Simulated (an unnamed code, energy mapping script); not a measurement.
**NaNiO2 in the alpha-NaFeO2 structure: energy mapping under PBE+U (6 eV)**

Wanted: the magnetic order of NaNiO2 in the alpha-NaFeO2 structure, its couplings and an estimate of its ordering temperature, by PBE+U (6 eV).

Main program and level: unnamed code; PBE with U = 6 eV on Ni d, ortho-atomic projectors; plane waves, U on orthogonalised atomic orbitals unless named otherwise, collinear spin, no spin–orbit coupling.

### Step 1. Set-up

Symmetry: R-3m, No. 166, trigonal system. The conventional cell has a = 2.980 Å, b = 2.980 Å, c = 15.685 Å, α = 90.00°, β = 90.00°, γ = 120.00°. Nearest to Na lie 6 O at 2.34 Å. Ni has 6 O at 2.01 Å nearest. Nearest to O lie 3 Ni at 2.01 Å and 3 Na at 2.34 Å. alpha-NaFeO2 prototype, lattice guessed from radii. Farther neighbours and most contacts between anions are not listed.

This cell was built for the study (alpha-NaFeO2 prototype, lattice guessed from radii), not taken from an experiment; the compound need not form in this structure.

The cell was relaxed beforehand in the unnamed code under PBE with U = 4.8 eV on Ni d, ortho-atomic projectors, D3(BJ) dispersion, from parallel moments.

A Hubbard U penalises fractional filling of the shell. It raises the cost of virtual hops to the neighbours, so couplings that rest on such hops usually weaken.

### Step 2. A first run with parallel moments

One run in the crystal's own cell, under PBE with U = 5.7 eV on Ni d, ortho-atomic projectors, shows which elements keep a moment. Transition or f elements with 0.3 μB or more enter the spin model; moments induced on other atoms do not.

Contents of input.yaml:

```yaml
crystal:
  lattice:
    - [1.489964915, 0.860231645, 5.228260566]
    - [-1.489964915, 0.860231645, 5.228260566]
    - [0.0, -1.720463289, 5.228260566]
  atoms:
    - { symbol: Na, position: [0.0, 0.0, 0.0] }
    - { symbol: Ni, position: [0.5, 0.5, 0.5], spin: 2.0 }
    - { symbol: O, position: [0.232318707, 0.232318707, 0.232318707] }
    - { symbol: O, position: [0.767681293, 0.767681293, 0.767681293] }
magnetization:
  spin_polarized: true
kpoints:
  mp_grid: { grid: [10, 10, 10] }
hamiltonian:
  xc: pbe
  hubbard:
    sites: [{ species: Ni, l: d, u_eff: 5.7 }]
    projectors: ortho-atomic
scf:
  occupations: { method: fermi_dirac, width: 0.05 }
output:
  eigenvalues: true
```

Launch:

```sh
$ dft run input.yaml --threads 4 --pin off --max-ram 8192MiB --backend cpu --events-out ev --progress --plain --runs-dir out
```

Numbers of over 12 decimals in the logs are rounded to 6 here.

What it wrote:

```text
basis.fft_grid_basis auto: the FFT boxes are laid along the combinations [[1, 0, -1], [0, 1, -1], [0, 0, 1]] of the cell's own vectors, 2.980, 2.980 and 5.504 Å long. The dense box has 20×20×40 points. Along the cell's own vectors, as sized, it would have 40×40×40, 4.00 times as many. Of the 12 symmetry operations that the crystal satisfies within crystal.symmetry.tolerance (time reversal apart; of a slab, those that [...]
Engine: dft, aarch64-unknown-linux-gnu
Pseudopotentials: kind: paw
Pseudopotential: Na, paw, valence charge 9, recommended cutoff 420 eV (normal), Na.paw
Pseudopotential: Ni, paw, valence charge 18, recommended cutoff 420 eV (normal), Ni.paw
Pseudopotential: O, paw, valence charge 6, recommended cutoff 420 eV (normal), O.paw
Functional definition: PBE
  parameter kappa = 0.804
  parameter beta = 0.066725
  exchange = pbe_x(kappa = kappa, mu = beta*pi^2/3)
  correlation = pbe_c(beta = beta)
Crystal: 4 atoms, lattice volume = 40.207 Å³
Basis set: ecut = 420 eV, 785 PW (Γ), FFT grids on a1−a3, a2−a3, a3
Bands: 25, of which v1, the nominal top of the filled ones, is band 20 counted from 1 (19 counted from 0)
Symmetry: 12 space group operations
Space group: R-3m (ITA 166), of the structure as read, at distance tolerance 3.4e-5 Å
Magnetic group: BNS 166.97 (UNI 1327), of the structure as read, at distance tolerance 3.4e-5 Å
k-points: 116 of 1000
Non-local potential: Na, projectors of the file, l = 0: 3, l = 1: 2, l = 2: 1
Non-local potential: Ni, projectors of the file, l = 0: 3, l = 1: 2, l = 2: 3, l = 3: 1
Non-local potential: O, projectors of the file, l = 0: 2, l = 1: 2, l = 2: 1
PAW form: soft (Blöchl's): semilocal exchange-correlation on the pseudo side does not see the compensation charge
PAW one-centre angular grid: Na, 110 points (default); XC on 64 Gauss nodes
PAW one-centre angular grid: Ni, 590 points (default); XC on 64 Gauss nodes
PAW one-centre angular grid: O, 110 points (default); XC on 64 Gauss nodes
Initial density: superposition of atomic densities (chi_scale 0.1, normalization cell, long waves kept (reshape's long-wave potential 0.11 eV rms))
Starting moments: Σ|m| = 2 μB on 1 of 4 sites
Initial wavefunctions: pseudopotential atomic-orbital guess
Functional: x = pbe(κ = 0.804, μ = 0.219515), c = pbe(β = 0.066725)
SCF iter   1: F=—  HF=-8460.564573 eV  |F-HF|=—  |Δ(HF+E_count)|=         —  Δρ=2.57e-1 (↑7.47e-2 ↓2.57e-1)  dr2=3.03e1  dr2_m=3.86e0  M=0.926 μB ∫|m|=0.939 μB  β_m=0.30  ethr=3.10e-3  ⟨swp⟩=5.3  Hψ=22396  notcnv=0
preconditioner: auto → Kerker (q_TF=auto, 2.714 Å⁻¹)  [metal: Δε(μ)=0.004 eV  Ē_g=17.902 eV  σ=0.050 eV  W_gap=0.02  n_scr=16 (ndim 8)  ℏωp=31.5 eV  f_vac=0.000  D(μ)=2.34/eV (n_scr^D=28)]
[...]
SCF iter  13: F=—  HF=-8458.386697 eV  |F-HF|=—  |Δ(HF+E_count)|=   8.93e-5  Δρ=2.86e-4 (↑2.86e-4 ↓2.43e-4)  dr2=1.68e-4  dr2_m=6.68e-7  M=1.000 μB ∫|m|=1.755 μB  β_m=0.91  ethr=1.32e-6  ⟨swp⟩=2.2  Hψ=7129  notcnv=0  defer=158
SCF iter  14: F=—  HF=-8458.386680 eV  |F-HF|=—  |Δ(HF+E_count)|=   1.66e-5  Δρ=2.35e-4 (↑2.06e-4 ↓2.35e-4)  dr2=7.16e-5  dr2_m=1.81e-7  M=1.000 μB ∫|m|=1.754 μB  β_m=0.87  ethr=4.30e-7  ⟨swp⟩=1.2  Hψ=6057  notcnv=0  defer=158
SCF iter  15: F=—  HF=-8458.386667 eV  |F-HF|=—  |Δ(HF+E_count)|=   1.38e-5  Δρ=2.04e-5 (↑1.33e-5 ↓2.04e-5)  dr2=2.69e-7  dr2_m=1.94e-8  M=1.000 μB ∫|m|=1.754 μB  β_m=0.91  ethr=1.84e-7  ⟨swp⟩=2.0  Hψ=7462  notcnv=0  defer=158
SCF iter  16: F=—  HF=-8458.386667 eV  |F-HF|=—  |Δ(HF+E_count)|=   1.42e-7  Δρ=1.35e-5 (↑1.06e-5 ↓1.35e-5)  dr2=1.78e-7  dr2_m=2.24e-9  M=1.000 μB ∫|m|=1.754 μB  β_m=0.96  ethr=2.56e-10  ⟨swp⟩=6.8  Hψ=20566  notcnv=0
SCF iter  17: F=-8458.386667 eV  HF=-8458.386667 eV  |F-HF|=4.16e-9  |Δ(HF+E_count)|=   2.92e-9  Δρ=2.68e-6 (↑2.34e-6 ↓2.68e-6)  dr2=9.34e-9  dr2_m=3.60e-10  M=1.000 μB ∫|m|=1.754 μB  ethr=2.56e-10  ⟨swp⟩=1.0  Hψ=15186  notcnv=0
SCF 1 converged in 17 iterations: F = -8458.386667 eV  dr2 = 9.34e-9
[...]
SCF converged after 17 iterations
Magnetization: 1.0000 μB (20.0000 up, 19.0000 down)
Absolute magnetization: 1.7541 μB (∫|ρ↑−ρ↓|, with the PAW one-centre terms)
Spin contamination: 0.3141 ħ² per cell (⟨S²⟩ above its minimum at these occupations)
Per-site moments (μB) at R_I (Å): [(0.00409273, 0.964782), (1.305150, 0.827096), (-0.168171, 0.827096), (-0.168171, 0.827096)]
Free energy (F): -8458.386667 eV
Harris-Foulkes:  -8458.386667 eV  (|F-HF|=4.16e-9)
Internal energy: -8458.368401 eV  (E = F + TS)
E sigma→0 (E₀):  -8458.377534 eV
Entropy (-TS):   -0.018266 eV (-4.567 meV/atom)
Fermi energy:    8.824142 eV
--- Per-component energies (eV) ---
  E_band       = -609.750498
  E_kinetic    = 746.389337
  E_local      = -6254.903822  (includes V_loc(G=0)·N_el)
  E_nonlocal   = 847.310891
  E_hartree    = 2522.989750
  E_xc         = -270.443170
  E_vxc        = -346.537924  (∫ρ·V_xc dr)
  E_hubbard    = 1.610997  (on-site DFT+U / exact-exchange correction)
  E_vhub       = -20.380743  (the Hubbard potential's part of the band-sum identity)
  E_paw        = -2204.871763  (= ΣΔE_a)
  E_vpaw       = -627.611117  (= ΣTr[D̂ρ^β])
  E_aug_tail   = 0.005658  (compensation charges beyond the density's cutoff)
  E_ewald      = -3846.456277
  E_smearing   = -0.018266  (= −TS)
  E_closure    = 0.000000  (closes the sum)
  Σ components = -8458.386667   (vs F -8458.386667, Δ=0.00e0)
--- Band table (eV; the first three rows and the last of 232) ---
  k-point 0 ↑: bands = [... 16 lower, 7.7458, 7.9063, 7.9063, 9.4230, 9.4230, 13.1689, 17.1013, 19.2001, ... 1 higher]
  k-point 1 ↑: bands = [... 16 lower, 7.5645, 7.8185, 7.8642, 9.0789, 9.3681, 13.6717, 17.5143, 19.3172, ... 1 higher]
  k-point 2 ↑: bands = [... 16 lower, 7.0853, 7.6694, 7.8392, 8.3592, 9.2858, 14.8189, 18.3540, 19.6534, ... 1 higher]
  k-point 115 ↓: bands = [... 16 lower, 7.1039, 7.4866, 7.4866, 12.1949, 12.1949, 15.2638, 15.6430, 19.0254, ... 1 higher]
Occupation matrices written to <dir>
```

The job ended after 5.3 s (4 threads of Arm Neoverse V2, shared host; peak memory 0.49 GiB).

Spin moment in the sphere by atom:

| atom | spin moment in the sphere (μB) |
| --- | --- |
| Na1 | 0.00 |
| Ni2 | 1.31 |
| O3 | -0.17 |
| O4 | -0.17 |

The run ends ferromagnetic; Ni carries the moments.

### Step 3. One set of occupation matrices for all orders

A corrected shell can settle in several orbital fillings. One parallel run, with an occupation width a fifth wider than the orders use, therefore is to supply the occupation matrices. All orders start from them.

input.yaml, the sections that differ from step 2:

```yaml
kpoints:
  mp_grid: { grid: [11, 11, 11] }
hamiltonian:
  xc: pbe
  hubbard:
    sites: [{ species: Ni, l: d, u_eff: 6.0 }]
    projectors: ortho-atomic
scf:
  occupations: { method: fermi_dirac, width: 0.06 }
# crystal, magnetization, output: as in step 2
```

What it wrote:

```text
[...]
Crystal: 4 atoms, lattice volume = 40.207 Å³
Basis set: ecut = 420 eV, 785 PW (Γ), FFT grids on a1−a3, a2−a3, a3
Bands: 25, of which v1, the nominal top of the filled ones, is band 20 counted from 1 (19 counted from 0)
Symmetry: 12 space group operations
[...]
k-points: 146 of 1331
[...]
Starting moments: Σ|m| = 2 μB on 1 of 4 sites
[...]
SCF iter   1: F=—  HF=-8460.424073 eV  |F-HF|=—  |Δ(HF+E_count)|=         —  Δρ=2.58e-1 (↑7.51e-2 ↓2.58e-1)  dr2=3.06e1  dr2_m=3.87e0  M=0.925 μB ∫|m|=0.938 μB  β_m=0.30  ethr=3.10e-3  ⟨swp⟩=5.4  Hψ=28127  notcnv=0
[...]
SCF iter  20: F=-8458.306063 eV  HF=-8458.306063 eV  |F-HF|=1.18e-9  |Δ(HF+E_count)|=   4.15e-9  Δρ=4.20e-6 (↑4.20e-6 ↓4.10e-6)  dr2=2.09e-8  dr2_m=1.19e-9  M=1.000 μB ∫|m|=1.804 μB  ethr=2.56e-10  ⟨swp⟩=5.2  Hψ=20117  notcnv=0
SCF 1 converged in 20 iterations: F = -8458.306063 eV  dr2 = 2.09e-8
[...]
Symmetry: 4 space group operations
k-points: 366 of 1331
[...]
Starting moments: Σ|m| = 2 μB on 1 of 4 sites; this step starts from the density that it was given
[...]
an SCF along what the orbitals of the run's state read of its open shells (or to have them read: on a GPU, or by another smearing), with 8 of the crystal's symmetry operations given up (366 k-points in place of 146), reached no lower state that the run goes on to. This is no proof of a minimum
SCF converged after 20 iterations
Magnetization: 1.0000 μB (20.0000 up, 19.0000 down)
Absolute magnetization: 1.8033 μB (∫|ρ↑−ρ↓|, with the PAW one-centre terms)
[...]
Per-site moments (μB) at R_I (Å): [(0.00386177, 0.964782), (1.330442, 0.827096), (-0.180158, 0.827096), (-0.180158, 0.827096)]
Free energy (F): -8458.306063 eV
[...]
Internal energy: -8458.279792 eV  (E = F + TS)
E sigma→0 (E₀):  -8458.292927 eV
Entropy (-TS):   -0.026271 eV (-6.568 meV/atom)
Fermi energy:    8.803804 eV
[...]
--- Band table (eV; the first three rows and the last of 292) ---
  k-point 0 ↑: bands = [... 16 lower, 7.7628, 7.9226, 7.9226, 9.3978, 9.3978, 13.1729, 17.1022, 19.2071, ... 1 higher]
  k-point 1 ↑: bands = [... 16 lower, 7.6216, 7.8232, 7.8854, 9.1089, 9.3517, 13.5953, 17.4495, 19.3038, ... 1 higher]
  k-point 2 ↑: bands = [... 16 lower, 7.1417, 7.7260, 7.8918, 8.4297, 9.2731, 14.5933, 18.2090, 19.5826, ... 1 higher]
  k-point 145 ↓: bands = [... 16 lower, 6.8262, 7.4897, 7.5993, 12.0847, 12.2785, 15.4862, 15.9837, 19.3343, ... 1 higher]
Occupation matrices written to <dir>
```

Run time: 38 s. Hardware: 4 threads; peak memory 2.1 GiB.

Numbers from this step:

```
final state                       : ferromagnetic
electrons in the corrected shells : 8.275 e
largest moment                    : 1.33 μB
```

### Step 4. Order 1: parallel, cell A of 8 atoms

Each cell gets its own parallel run on the same mesh, so that most of the mesh error cancels in the differences.

Contents of input.yaml:

```yaml
crystal:
  lattice:
    - [-1.489964915, 2.580694934, 0.0]
    - [-4.469894745, -2.580694934, 0.0]
    - [1.489964915, 0.860231645, 5.228260566]
  atoms:
    - { symbol: Na, position: [0.5, 0.5, 0.0] }
    - { symbol: Na, position: [0.0, 0.0, 0.0] }
    - { symbol: Ni, position: [0.5, 0.0, 0.5], spin: 2.0 }
    - { symbol: Ni, position: [0.0, 0.5, 0.5], spin: 2.0 }
    - { symbol: O, position: [0.5, 0.732318707, 0.696956121] }
    - { symbol: O, position: [0.0, 0.232318707, 0.696956121] }
    - { symbol: O, position: [0.5, 0.267681293, 0.303043879] }
    - { symbol: O, position: [0.0, 0.767681293, 0.303043879] }
magnetization:
  spin_polarized: true
kpoints:
  mp_grid: { grid: [9, 6, 5] }
hamiltonian:
  xc: pbe
  hubbard:
    sites:
      - { species: Ni, l: d, u_eff: 6.0 }
      - { site: 2, l: d, u_eff: 6.0, starting_ns: [{ spin: up, occupation_matrix: ni2_major }, { spin: down, occupation_matrix: ni2_minor }] }
      - { site: 3, l: d, u_eff: 6.0, starting_ns: [{ spin: up, occupation_matrix: ni2_major }, { spin: down, occupation_matrix: ni2_minor }] }
    projectors: ortho-atomic
    occupation_matrices:
      ni2_major:
        matrix:
          - [0.996, 0.0, 0.0, 0.0, 0.0]
          - [0.0, 0.939, 0.0, 0.0, 0.04]
          - [0.0, 0.0, 0.939, 0.04, 0.0]
          - [0.0, 0.0, 0.04, 0.967, 0.0]
          - [0.0, 0.04, 0.0, 0.0, 0.967]
      ni2_minor:
        matrix:
          - [0.997, 0.0, 0.0, 0.0, 0.0]
          - [0.0, 0.527, 0.0, 0.0, 0.369]
          - [0.0, 0.0, 0.527, 0.369, 0.0]
          - [0.0, 0.0, 0.369, 0.709, 0.0]
          - [0.0, 0.369, 0.0, 0.0, 0.709]
scf:
  occupations: { method: fermi_dirac, width: 0.05 }
output:
  eigenvalues: true
  write_density: true
  write_potential: true
  elf: true
  volumetric_format: npy
```

What it wrote:

```text
[...]
Crystal: 8 atoms, lattice volume = 80.414 Å³
Basis set: ecut = 420 eV, 1583 PW (Γ)
Bands: 50, of which v1, the nominal top of the filled ones, is band 39 counted from 1 (38 counted from 0)
Symmetry: 8 space group operations
[...]
k-points: 80 of 270
[...]
Starting moments: Σ|m| = 4 μB on 2 of 8 sites
[...]
SCF iter   1: F=—  HF=-16921.312893 eV  |F-HF|=—  |Δ(HF+E_count)|=         —  Δρ=1.87e-1 (↑7.26e-2 ↓1.87e-1)  dr2=3.51e1  dr2_m=3.53e0  M=2.001 μB ∫|m|=2.142 μB  β_m=0.30  ethr=3.10e-3  ⟨swp⟩=5.9  Hψ=27306  notcnv=0  defer=20
[...]
SCF iter  16: F=-16916.604481 eV  HF=-16916.604481 eV  |F-HF|=2.03e-9  |Δ(HF+E_count)|=   6.06e-9  Δρ=1.21e-6 (↑9.49e-7 ↓1.21e-6)  dr2=3.35e-9  dr2_m=1.59e-10  M=2.000 μB ∫|m|=3.610 μB  ethr=1.28e-10  ⟨swp⟩=9.7  Hψ=27987  notcnv=0
SCF 1 converged in 16 iterations: F = -16916.604481 eV  dr2 = 3.35e-9
[...]
SCF converged after 16 iterations
Magnetization: 2.0000 μB (40.0000 up, 38.0000 down)
Absolute magnetization: 3.6105 μB (∫|ρ↑−ρ↓|, with the PAW one-centre terms)
[...]
Per-site moments (μB) at R_I (Å): [(0.00394201, 0.964782), (0.00394201, 0.964782), (1.329718, 0.827096), (1.329718, 0.827096), (-0.179892, 0.827096), (-0.179892, 0.827096), (-0.179892, 0.827096), (-0.179892, 0.827096)]
Free energy (F): -16916.604481 eV
[...]
Internal energy: -16916.568916 eV  (E = F + TS)
E sigma→0 (E₀):  -16916.586698 eV
Entropy (-TS):   -0.035565 eV (-4.446 meV/atom)
Fermi energy:    8.804350 eV
[...]
--- Specified on-site occupations, and those of the state reported ---
  electrons in the specified blocks: 16.5540 specified, 16.5512 found
  site 2 (l=d) ↑: largest change of an orbital's occupation 0.0011; electrons 4.8080 specified, 4.8073 found; spectral distance 0.0013
[...]
site 2 (l=d) ↓: largest change of an orbital's occupation 0.0007; electrons 3.4690 specified, 3.4683 found; spectral distance 0.0010
[...]
--- Band table (eV; the first three rows and the last of 160) ---
  k-point 0 ↑: bands = [... 35 lower, 7.7602, 7.9218, 7.9242, 8.8727, 9.3297, 9.3957, 9.4002, 13.1731, ... 7 higher]
  k-point 1 ↑: bands = [... 35 lower, 7.4390, 7.8984, 7.9008, 8.7761, 9.3245, 9.4178, 9.4223, 13.6699, ... 7 higher]
  k-point 2 ↑: bands = [... 35 lower, 6.8665, 7.8621, 7.8646, 8.6238, 9.3163, 9.4523, 9.4568, 14.7929, ... 7 higher]
  k-point 79 ↓: bands = [... 35 lower, 6.7712, 7.0700, 7.0827, 12.0832, 12.1140, 12.2512, 12.2517, 16.9614, ... 7 higher]
Occupation matrices written to <dir>
```

The job ended after 16 s (4 threads; peak memory 0.78 GiB).

Spin moment in the sphere by atom:

| atom | spin moment in the sphere (μB) |
| --- | --- |
| Na1 | 0.00 |
| Na2 | 0.00 |
| Ni3 | 1.33 |
| Ni4 | 1.33 |
| O5 | -0.18 |
| O6 | -0.18 |
| O7 | -0.18 |
| O8 | -0.18 |

The run ends ferromagnetic.

Spin density in the bc plane at fractional x = 0.000, with atoms of Na and Ni and O within 0.2 Å of it.

Values in e/Å³, 14 rows by 14 columns, each cell a mean:
```
 0.0  0.0  0.0  0.0  0.0  0.0  0.0  0.0  0.0  0.0  0.0  0.0  0.0  0.0
 0.0  0.0  0.0  0.0  0.0  0.0  0.0  0.0  0.0  0.0  0.0  0.0  0.0  0.0
 0.0  0.0  0.0  0.0  0.0  0.0  0.0  0.0  0.0  0.0  0.0  0.0  0.0  0.0
 0.0  0.0 -0.1 -0.2 -0.2 -0.1  0.0  0.0  0.0  0.0  0.0  0.0  0.0  0.0
 0.0  0.0 -0.1 -0.1 -0.1  0.0  0.0  0.0  0.0  0.0  0.0  0.0  0.0  0.0
 0.0  0.0  0.0  0.0  0.0  0.1  0.6  0.5  0.2  0.0  0.0  0.0  0.0  0.0
 0.0  0.0  0.0  0.0  0.0  0.3  2.4  4.1  0.9  0.0  0.0  0.0  0.0  0.0
 0.0  0.0  0.0  0.0  0.0  0.1  1.4  2.2  0.8  0.1  0.0  0.0  0.0  0.0
 0.0  0.0  0.0  0.0  0.0  0.0  0.0  0.1  0.1  0.0  0.0  0.0  0.0  0.0
 0.0  0.0  0.0  0.0  0.0  0.0  0.0  0.0  0.0 -0.1 -0.2 -0.2 -0.1  0.0
 0.0  0.0  0.0  0.0  0.0  0.0  0.0  0.0  0.0 -0.1 -0.1 -0.1  0.0  0.0
 0.0  0.0  0.0  0.0  0.0  0.0  0.0  0.0  0.0  0.0  0.0  0.0  0.0  0.0
 0.0  0.0  0.0  0.0  0.0  0.0  0.0  0.0  0.0  0.0  0.0  0.0  0.0  0.0
 0.0  0.0  0.0  0.0  0.0  0.0  0.0  0.0  0.0  0.0  0.0  0.0  0.0  0.0
```
Columns run along b (5.2 Å), rows up along c (5.5 Å). Atoms in or near the plane, at fractional coordinates: Na at (0.00, 0.00), Ni at (0.50, 0.50), O at (0.23, 0.70), O at (0.77, 0.30).

ELF in the bc plane at fractional x = 0.000, with atoms of Na and Ni and O within 0.2 Å of it. It is the smooth field of the valence electrons, not physical close to the nuclei.

Ten even steps from '_' (0.01) to '@' (0.86), each cell a mean:
```
++++....==--..________..**++
==..--##@@##==__________--++
__--%%@@@@@@++..____________
::##%%**%%@@==......________
--%%##++%%##..::::..________
::##@@@@##::::====::..______
..--++==::::++##++::..::::..
________..==++++::::**%%##--
..______..::--::::##%%%%@@**
..________......**@@++++%%**
______________::##@@%%@@%%--
::::__________::##@@@@%%--__
****--________..==****::..++
::**--____________..____++++
```
Columns run along b (5.2 Å), rows up along c (5.5 Å). Atoms in or near the plane, at fractional coordinates: Na at (0.00, 0.00), Ni at (0.50, 0.50), O at (0.23, 0.70), O at (0.77, 0.30).

(Part 1 of 2 ends here.)

[Logs and program files are shortened in this print: banners, set-up blocks, solver, clock and traceback lines can be left out without a mark of their own.]

[Logs are printed without paths, hosts, clocks, repeated set-up lines and the standing remarks that a program may print on its own settings, such as how far it seeks lower states.]

[Hosts, paths, dates, database ids (printed as entryN), source tags and the programs' standing remarks are cut or masked in the printed files.]

[Where a cell is said to come from a database of computed structures, the database is the Materials Project.]
